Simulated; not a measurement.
# CdO (model cell, started as NiAs type): phonon inputs changed

Aim: a phonon run on CdO (model cell, started as NiAs type) at the usual settings, then tests of other inputs against it.

Method: DFT PBEsol, scalar-relativistic, plane waves, PAW; PAW set soft_1.

The structure was built from a prototype and need not be the compound's stable phase.

## 1. Starting point

Symmetry: P6_3/mmc, No. 194, hexagonal system. Conventional cell: a = 3.253 Å, b = 3.253 Å, c = 5.717 Å, α = 90.00°, β = 90.00°, γ = 120.00°. Cd has 6 O at 2.36 Å nearest. Nearest to O lie 6 Cd at 2.36 Å. Farther neighbours and most contacts between anions are not listed.

## 2. Modes at Γ

The cell comes from relaxations at this level that are not shown. The zone centre comes first: it holds the modes that light can see, as far as symmetry allows. No field response is asked, since the mesh shows no gap.

The input, input.yaml:

```yaml
crystal:
  lattice:
    - [3.2529767387, 0.0, 0.0]
    - [-1.6264883693, 2.8171604937, 0.0]
    - [0.0, 0.0, 5.7174310197]
  atoms:
    - { symbol: Cd, position: [0.0, 0.0, 0.0] }
    - { symbol: Cd, position: [0.0, 0.0, 0.5] }
    - { symbol: O, position: [0.3333333333, 0.6666666667, 0.25] }
    - { symbol: O, position: [0.6666666667, 0.3333333333, 0.75] }
kpoints:
  mp_grid: { grid: [15, 15, 8] }
hamiltonian:
  xc: pbesol
  pseudopotentials: { kind: paw, paw: { folder: soft_1 }, xc_functional: pbe }
scf:
  occupations: { method: methfessel_paxton, width: 0.2 }
output:
  eigenvalues: true
phonons:
  method: dfpt
```

Started as:

```
$ dft run input.yaml --threads 4 --pin off --max-ram 10240MiB --backend cpu --events-out ev --progress --plain --runs-dir out
```

Numbers of over 12 decimals in the logs are rounded to 6 here.

Output:

```text
Engine: dft, aarch64-unknown-linux-gnu
Pseudopotentials: kind: paw
Pseudopotential: Cd, paw, valence charge 20, recommended cutoff 420 eV (normal), soft_1/Cd.paw
Pseudopotential: O, paw, valence charge 6, recommended cutoff 420 eV (normal), soft_1/O.paw
Functional definition: PBEsol
  exchange = pbesol_x
  correlation = pbesol_c
Crystal: 4 atoms, lattice volume = 52.395 Å³
Basis set: ecut = 420 eV, 1051 PW (Γ), exchange–correlation on 48×48×80 points (8 copies of the dense FFT grid, shifted against one another)
Bands: 32, of which v1, the nominal top of the filled ones, is band 26 counted from 1 (25 counted from 0)
Symmetry: 24 space group operations
k-points: 488 of 1800 (irreducible under 2 space group operations, time reversal used)
Non-local potential: Cd, projectors of the file, l = 0: 3, l = 1: 2, l = 2: 2, l = 3: 1
Non-local potential: O, projectors of the file, l = 0: 2, l = 1: 2, l = 2: 1
PAW form: soft (Blöchl's): semilocal exchange-correlation on the pseudo side does not see the compensation charge
PAW frozen core: Cd, regenerated for the run's functional, and the local potential with it (the file was generated under x = pbe(κ = 0.804, μ = 0.219515), c = pbe(β = 0.066725))
PAW frozen core: O, regenerated for the run's functional, and the local potential with it (the file was generated under x = pbe(κ = 0.804, μ = 0.219515), c = pbe(β = 0.066725))
PAW one-centre angular grid: Cd, 590 points (default); XC on 64 Gauss nodes
PAW one-centre angular grid: O, 110 points (default); XC on 64 Gauss nodes
Initial density: superposition of atomic densities (chi_scale 0.1, normalization cell, long waves kept (reshape's long-wave potential 0.00 eV rms))
Initial wavefunctions: pseudopotential atomic-orbital guess
Functional: x = pbesol(κ = 0.804, μ = 0.123457), c = pbesol(β = 0.046)
SCF iter   1: F=—  HF=-17489.709663 eV  |F-HF|=—  |Δ(HF+E_count)|=         —  Δρ=9.82e-2  dr2=3.76e0  ethr=3.10e-3  ⟨swp⟩=4.4  Hψ=53883  notcnv=0
preconditioner: auto → Kerker (q_TF=auto, 2.725 Å⁻¹)  [metal: Δε(μ)=0.020 eV  Ē_g=14.731 eV  σ=0.200 eV  W_gap=0.09  n_scr=22 (ndim 8)  ℏωp=30.8 eV  f_vac=0.002  D(μ)=0.39/eV (n_scr^D=2)]
SCF iter   2: F=—  HF=-17488.839129 eV  |F-HF|=—  |Δ(HF+E_count)|=   8.71e-1  S|Δr|=    0.00e0  Δρ=3.89e-2  dr2=6.16e-1  ethr=3.10e-3  ⟨swp⟩=2.1  Hψ=28598  notcnv=0  defer=773
SCF iter   3: F=—  HF=-17488.729617 eV  |F-HF|=—  |Δ(HF+E_count)|=   1.10e-1  S|Δr|=    0.00e0  Δρ=8.64e-3  dr2=3.45e-2  ethr=1.18e-3  ⟨swp⟩=2.1  Hψ=23285  notcnv=0  defer=779
SCF iter   4: F=—  HF=-17488.729006 eV  |F-HF|=—  |Δ(HF+E_count)|=   6.10e-4  S|Δr|=    0.00e0  Δρ=2.88e-3  dr2=4.17e-3  ethr=6.64e-5  ⟨swp⟩=2.1  Hψ=22048  notcnv=0  defer=779
SCF iter   5: F=—  HF=-17488.729267 eV  |F-HF|=—  |Δ(HF+E_count)|=   2.61e-4  S|Δr|=    0.00e0  Δρ=8.30e-4  dr2=4.57e-4  ethr=8.03e-6  ⟨swp⟩=2.0  Hψ=27120  notcnv=0  defer=779
SCF iter   6: F=—  HF=-17488.729403 eV  |F-HF|=—  |Δ(HF+E_count)|=   1.36e-4  S|Δr|=    0.00e0  Δρ=1.82e-4  dr2=1.71e-5  ethr=8.78e-7  ⟨swp⟩=2.9  Hψ=23676  notcnv=0  defer=779
SCF iter   7: F=—  HF=-17488.729419 eV  |F-HF|=—  |Δ(HF+E_count)|=   1.59e-5  S|Δr|=    0.00e0  Δρ=4.11e-5  dr2=6.89e-7  ethr=3.29e-8  ⟨swp⟩=2.0  Hψ=22124  notcnv=0  defer=779
SCF iter   8: F=—  HF=-17488.729422 eV  |F-HF|=—  |Δ(HF+E_count)|=   3.24e-6  S|Δr|=    0.00e0  Δρ=7.29e-6  dr2=3.13e-8  ethr=1.33e-9  ⟨swp⟩=2.0  Hψ=21984  notcnv=0  defer=779
SCF iter   9: F=—  HF=-17488.729422 eV  |F-HF|=—  |Δ(HF+E_count)|=   6.94e-9  S|Δr|=    0.00e0  Δρ=2.18e-6  dr2=3.87e-9  ethr=6.01e-11  ⟨swp⟩=2.9  Hψ=24358  notcnv=0  defer=779
SCF iter  10: F=—  HF=-17488.729422 eV  |F-HF|=—  |Δ(HF+E_count)|=  6.80e-10  S|Δr|=    0.00e0  Δρ=4.41e-7  dr2=1.06e-10  ethr=7.45e-12  ⟨swp⟩=2.2  Hψ=21943  notcnv=0  defer=779
SCF iter  11: F=-17488.729422 eV  HF=-17488.729422 eV  |F-HF|=0.00e0  |Δ(HF+E_count)|=  3.64e-12  S|Δr|=    0.00e0  Δρ=1.06e-7  dr2=6.01e-12  ethr=1.00e-12  ⟨swp⟩=10.0  Hψ=76016  notcnv=0
SCF 1 converged in 11 iterations: F = -17488.729422 eV  dr2 = 6.01e-12
  greatest PAW one-centre occupation: 1.000 electrons in one spin orbital (limit 2), on the Cd atom at site 1 (counted from 0), in its partial waves of l = 0
DFPT response loops at Γ: preconditioner auto → Kerker (q_TF=auto, 2.725 Å⁻¹) (partly filled bands, converged f_vac=0.019); β = 1.00, the filter's whole step (`scf.mixing.beta` (0.50) is not read by the response loops under this deck's `scf.mixing.preconditioner`; to damp them name `kerker` or `kerker_dos`, under which they read `scf.mixing.beta`, and type it under 1.00, their step now; both keys bind the ground state too); Broyden in place of MSR1
SCF converged after 11 iterations
Stability not checked: this state was not tested for a lower state beside it, because cold or Methfessel-Paxton smearing, or corrected tetrahedra, fill the levels in a way that the test cannot read (fill_not_monotonic; see scf.lower_state_search)
Free energy (F): -17488.729422 eV
Harris-Foulkes:  -17488.729422 eV  (|F-HF|=0.00e0)
Internal energy: -17488.736059 eV  (E = F + TS)
E sigma→0 (E₀):  -17488.731081 eV
Entropy (-TS):   0.006637 eV (1.659 meV/atom)
Fermi energy:    12.301375 eV
--- Per-component energies (eV) ---
  E_band       = -725.715480
  E_kinetic    = 1214.887048
  E_local      = -6243.900384  (includes V_loc(G=0)·N_el)
  E_nonlocal   = 355.861109
  E_hartree    = 2860.942281
  E_xc         = -451.688971
  E_vxc        = -571.959916  (∫ρ·V_xc dr)
  E_paw        = -8374.820066  (= ΣΔE_a)
  E_vpaw       = -1202.490201  (= ΣTr[D̂ρ^β])
  E_aug_tail   = 0.002259  (compensation charges beyond the density's cutoff)
  E_ewald      = -6850.773831
  E_core_change = 0.754498  (= ΣΔE_core)
  E_smearing   = 0.006637  (= −TS)
  E_closure    = -0.000000  (closes the sum)
  Σ components = -17488.729422   (vs F -17488.729422, Δ=0.00e0)
--- Band table (eV; the first three rows and the last of 488) ---
  k-point 0: bands = [... 22 lower, 11.1082, 11.1082, 11.6520, 12.3096, 12.3096, 16.8456, 18.9684, 25.1338, ... 2 higher]
  k-point 1: bands = [... 22 lower, 11.1623, 11.1623, 12.1661, 12.2699, 12.2699, 16.6342, 19.2327, 25.2229, ... 2 higher]
  k-point 2: bands = [... 22 lower, 11.3116, 11.3116, 12.1551, 12.1551, 12.9985, 16.1278, 19.8919, 24.4890, ... 2 higher]
  k-point 487: bands = [... 22 lower, 9.6408, 10.6869, 11.0708, 11.7417, 16.9214, 18.0294, 20.0366, 21.2171, ... 2 higher]
--- Phonons (Γ-DFPT): 4 representative perturbations + reference, on 488 of 1800 k-points (Σ response iterations 16) ---
  k mesh reduced under 2 symmetry operations, with k and −k counted as one. Each operation leaves every solved perturbation unchanged. A smaller set is not used because it would not reduce the number of displacements times k-points to solve
  ASR residual: 5.681e-5 → 0.000e0 eV/Å²; symmetrization residual: 1.903e-6 eV/Å²
  ASR residual per site (eV/Å²): 5.68e-5 5.68e-5 1.82e-5 1.82e-5
  Γ frequencies (cm⁻¹): 0.00 0.00 0.00 58.84 58.84 214.24 214.24 228.96 247.75 247.75 250.49 424.84
  non-analytic LO–TO correction: not included (Born effective charges unavailable; polar crystals: no LO–TO splitting at Γ)
```

Run time: 100 s. Hardware: 4 threads of Arm Neoverse V1, shared host; peak memory 2.3 GiB; 6.3 min of CPU time.

Reading the cycles: dr2 is the Hartree energy of the density residual (eV), the measure of convergence; HF is the Harris–Foulkes estimate of the energy, which meets the free energy F at convergence.

Numbers from this step:

```
volume per atom                                         : 13.10 Å³
gap on the k-mesh                                       : 0 eV
sum-rule residual before enforcement                    : 5.68e-5 eV/Å²
point group                                             : 6/mmm
highest optical mode at the zone centre (no LO-TO term) : 424.8 cm⁻¹
lowest optical zone-centre mode                         : 58.84 cm⁻¹
```

Patterns of degenerate modes are one choice out of their space. Modes at Γ, with each element's share of the kinetic energy:

```csv
mode,frequency (cm⁻¹),symmetry,Cd %,O %
1,0.0,acoustic,88,12
2,0.0,acoustic,88,12
3,0.0,acoustic,88,12
4,58.8,E2u,100,0
5,58.8,E2u,100,0
6,214.2,E2g,0,100
7,214.2,E2g,0,100
8,229.0,B2u,100,0
9,247.8,E1u,12,88
10,247.8,E1u,12,88
11,250.5,A2u,12,88
12,424.8,B1g,0,100
```

Displacements in mode 5 (58.8 cm⁻¹), the largest set to 1:
```
Cd1  1.00  0.00  0.00
Cd2 -1.00  0.00  0.00
O3   0.00  0.00  0.00
O4   0.00  0.00  0.00
```

Displacements in mode 7 (214.2 cm⁻¹), the largest set to 1:
```
Cd1  0.00  0.00  0.00
Cd2  0.00  0.00  0.00
O3   1.00  0.02  0.00
O4  -1.00 -0.02  0.00
```

Before it was imposed, the acoustic sum rule was missed by 5.7e-5 eV/Å². Small misses are needed for a sound result but don't prove that mesh and cutoff are converged. The lowest optical mode is real, 58.8 cm⁻¹.

## 3. Phonons on a q mesh

Stability and thermal properties need the whole zone. Linear response on a 3×3×2 q mesh gives force constants as far as a supercell of that size would.

Changes to input.yaml since step 2:

```diff
@@ -21 +21,9 @@
   method: dfpt
+  qmesh: [3, 3, 2]
+  temperatures: { t_max: 1000, t_step: 50 }
+  qpath:
+    path:
+      - [[0.0, 0.0, 0.0], [0.5, 0.0, 0.0], [0.33333333, 0.33333333, 0.0], [0.0, 0.0, 0.0], [0.0, 0.0, 0.5], [0.5, 0.0, 0.5], [0.33333333, 0.33333333, 0.5], [0.0, 0.0, 0.5]]
+      - [[0.5, 0.0, 0.5], [0.5, 0.0, 0.0]]
+      - [[0.33333333, 0.33333333, 0.5], [0.33333333, 0.33333333, 0.0]]
+    npoints: 10
```

Output:

```text
Warning: phonons: the dynamical matrix that this run interpolates holds no multipole term above the dipole-dipole one, and a site of this crystal is no centre of inversion, so its interpolated transverse optical and acoustic branches and sound speeds can stay off near Gamma, and the density of states and the thermodynamics with them. What a run solves at a wave vector of phonons.qpoints, Gamma apart, where the deck admits one, is free of this, and under fd what a larger phonons.supercell samples
[...]
Crystal: 4 atoms, lattice volume = 52.395 Å³
Basis set: ecut = 420 eV, 1051 PW (Γ), exchange–correlation on 48×48×80 points (8 copies of the dense FFT grid, shifted against one another)
Bands: 32, of which v1, the nominal top of the filled ones, is band 26 counted from 1 (25 counted from 0)
Symmetry: 24 space group operations
k-points: 135 of 1800
[...]
SCF iter   1: F=—  HF=-17489.709668 eV  |F-HF|=—  |Δ(HF+E_count)|=         —  Δρ=9.82e-2  dr2=3.76e0  ethr=3.10e-3  ⟨swp⟩=4.5  Hψ=14974  notcnv=0
[...]
SCF iter  11: F=-17488.729422 eV  HF=-17488.729422 eV  |F-HF|=0.00e0  |Δ(HF+E_count)|=  7.28e-12  S|Δr|=    0.00e0  Δρ=1.05e-7  dr2=6.01e-12  ethr=1.00e-12  ⟨swp⟩=10.0  Hψ=21032  notcnv=0
SCF 1 converged in 11 iterations: F = -17488.729422 eV  dr2 = 6.01e-12
[...]
iter 1 solved again at ethr=2.29e-8 eV; its pass at ethr=3.10e-3 eV (dr2=1.19e-5 eV) is discarded
SCF iter   1: F=—  HF=-17488.729419 eV  |F-HF|=—  |Δ(HF+E_count)|=         —  Δρ=1.70e-7  dr2=9.34e-12  ethr=2.29e-8  ⟨swp⟩=3.0  Hψ=26679  notcnv=0
eigensolver tolerance schedule: the retry pair's looser diagonalisation over-reported the residual by 1272422.85 of it (diagonalisation noise at an unbounded share of the residual, at the tolerance the schedule requests for it); recorded, not acted on — ethr = c·dr2/N_el stays at c = 1.0e-1
[...]
SCF iter   2: F=—  HF=-17488.729422 eV  |F-HF|=—  |Δ(HF+E_count)|=   2.82e-6  S|Δr|=    0.00e0  Δρ=2.58e-7  dr2=3.35e-11  ethr=1.00e-12  ⟨swp⟩=6.1  Hψ=16241  notcnv=0
SCF iter   3: F=-17488.729422 eV  HF=-17488.729422 eV  |F-HF|=7.28e-12  |Δ(HF+E_count)|=  3.64e-12  S|Δr|=    0.00e0  Δρ=7.35e-8  dr2=1.12e-12  ethr=1.00e-12  ⟨swp⟩=2.0  Hψ=9495  notcnv=0
SCF 2 converged in 3 iterations: F = -17488.729422 eV  dr2 = 1.12e-12
phonons: the bands overlap, so this run is a metal and interpolates without the dipole-dipole term. If the crystal is really an insulator or semiconductor, its LO-TO splitting is missing
NSCF: frozen V_eff on 135 k-points
WARN: eigensolver did not converge (k=0): 1 band(s) unlocked after 20 sweeps at ethr=1.41e-12 eV (storage-precision floor; scheduled 1.00e-12 eV) (lowest unlocked band 31, counted from 0; max residual 2.36e-6 eV among the unlocked bands, 2.36e-6 eV over every band; other slots of this pass that fall short are told together in one closing line; warning suppressed until the next SCF loop or pass starts)
WARN: eigensolver did not converge in 4 slots of this pass, the one above among them; of largest residual over every band (k=10): 1 band(s) unlocked (lowest unlocked band 31, counted from 0; max residual 2.47e-6 eV among the unlocked bands, 2.47e-6 eV over every band); of lowest unlocked band (k=0): band 31
[...]
DFPT response loops at q = (0, 0, 0) (fractional): preconditioner auto → Kerker (q_TF=auto, 2.725 Å⁻¹) (partly filled bands, converged f_vac=0.019); β = 1.00, the filter's whole step (`scf.mixing.beta` (0.50) is not read by the response loops under this deck's `scf.mixing.preconditioner`; to damp them name `kerker` or `kerker_dos`, under which they read `scf.mixing.beta`, and type it under 1.00, their step now; both keys bind the ground state too); Broyden in place of MSR1
[...]
SCF converged after 11 iterations
[...]
Free energy (F): -17488.729422 eV
[...]
Internal energy: -17488.736059 eV  (E = F + TS)
E sigma→0 (E₀):  -17488.731081 eV
Entropy (-TS):   0.006637 eV (1.659 meV/atom)
Fermi energy:    12.301375 eV
[...]
--- Band table (eV; the first three rows and the last of 135) ---
  k-point 0: bands = [... 22 lower, 11.1082, 11.1082, 11.6520, 12.3096, 12.3096, 16.8456, 18.9684, 25.1338, ... 2 higher]
  k-point 1: bands = [... 22 lower, 11.1623, 11.1623, 12.1661, 12.2699, 12.2699, 16.6342, 19.2327, 25.2229, ... 2 higher]
  k-point 2: bands = [... 22 lower, 11.3116, 11.3116, 12.1551, 12.1551, 12.9985, 16.1278, 19.8919, 24.4890, ... 2 higher]
  k-point 134: bands = [... 22 lower, 9.4028, 9.4028, 12.0410, 12.0410, 18.4592, 18.4592, 19.1154, 19.1154, ... 2 higher]
--- Phonons (Γ-DFPT): 4 representative perturbations + reference (Σ response iterations 16) ---
  ASR residual: 5.473e-5 → 0.000e0 eV/Å²; symmetrization residual: 4.780e-7 eV/Å²
  ASR residual per site (eV/Å²): 5.47e-5 5.47e-5 2.15e-5 2.15e-5
[...]
--- Phonons (arbitrary-q DFPT): 6 irreducible q on the 3×3×2 mesh ---
  q = [0.0000, 0.0000, 0.0000] (star 1, of the zone-centre solve; hermiticity 7.68e-8, symmetrization 8.96e-11): -0.00 0.00 0.00 58.84 58.84 214.24 214.24 228.96 247.75 247.75 250.49 424.84
  q = [0.0000, 0.0000, -0.5000] (star 1, 4 solved perturbations in 1135 linear systems a pass and spin channel, the states on 488 of 1800 k-point pairs; hermiticity 1.12e-7, symmetrization 1.53e-9): 35.39 35.39 35.39 35.39 157.87 157.87 236.78 236.78 236.78 236.78 423.32 423.32
[...]
sum rule: each row above includes the acoustic sum rule's correction from the zone centre's row sums; it moved no ω² by more than (0.60 cm⁻¹)²
  mesh force constants: q→R imaginary residual 0.00e0; ASR residual 5.473e-5 → 0.000e0 eV/Å²; symmetrization residual 3.997e-15 eV/Å²
  interpolated dispersion: 93 rows × 12 modes
  density of states and harmonic sums: on the 24×24×12 q-mesh, interpolated from the force constants of a 3×3×2 supercell (no non-analytic term)
  largest difference from the sums on the solved wave vectors: F 3.39e-2 eV, S 4.82e-5 and C_V 1.43e-5 eV/K
  zero-point energy: 0.158460 eV/cell   skipped modes (ω ≤ 0): 3   left out of the sums: 3.62e-5 of the cell's modes: C_V's classical limit lies that fraction below 3 k_B per atom; for a crystal, a wire or a layer, F and S can be off by more, and a phonons.interpolated_qmesh denser along its periods is the remedy for the sampling
```

The job ended after 12 min (4 threads; peak memory 3.6 GiB).

Numbers from this step:

```
sum-rule residual before enforcement                    : 5.47e-5 eV/Å²
lowest frequency on the path                            : 0 cm⁻¹
highest frequency on the path or at a solved wavevector : 442.8 cm⁻¹
mean frequency                                          : 213 cm⁻¹
Debye temperature (second moment)                       : 449 K
logarithmic mean frequency                              : 178.8 cm⁻¹
lowest mode on the q mesh (acoustic modes at Γ apart)   : 35.39 cm⁻¹
zero-point energy per atom                              : 39.62 meV
heat capacity at 300 K                                  : 22.46 J/(mol atoms K)
vibrational entropy at 300 K                            : 30.09 J/(mol atoms K)
```

Frequencies (cm⁻¹) solved at each irreducible wavevector; negative means imaginary. Frequencies by wavevector, by row:

```
q in reciprocal lattice units  star  mode 1  mode 2  mode 3  mode 4  mode 10  mode 11  mode 12
                        0 0 0     1       0       0       0    58.8    247.8    250.5    424.8
                     0 0 -0.5     1    35.4    35.4    35.4    35.4    236.8    423.3    423.3
                   0 0.3333 0     6    52.5    70.8    81.1   115.1    353.1    359.4    410.9
                0 0.3333 -0.5     6    74.5    74.5   118.3   118.3    284.1    398.3    398.3
              0.3333 0.3333 0     2    76.2   110.3   110.3   150.2      343      343    400.3
           0.3333 0.3333 -0.5     2     113     113   133.4   133.4    363.1      372      372
```

Symmetry leaves 6 wavevectors to solve. The lowest mode among them, the acoustic zeros apart, lies at q = (0, 0, -0.5) and is real, 35.4 cm⁻¹.

(Part 1 of 2 ends here.)

[Logs are printed without paths, hosts, clocks, repeated set-up lines and the standing remarks that a program may print on its own settings, such as how far it seeks lower states.]

[Hosts, paths, dates, database ids (printed as entryN), source tags and the programs' standing remarks are cut or masked in the printed files.]
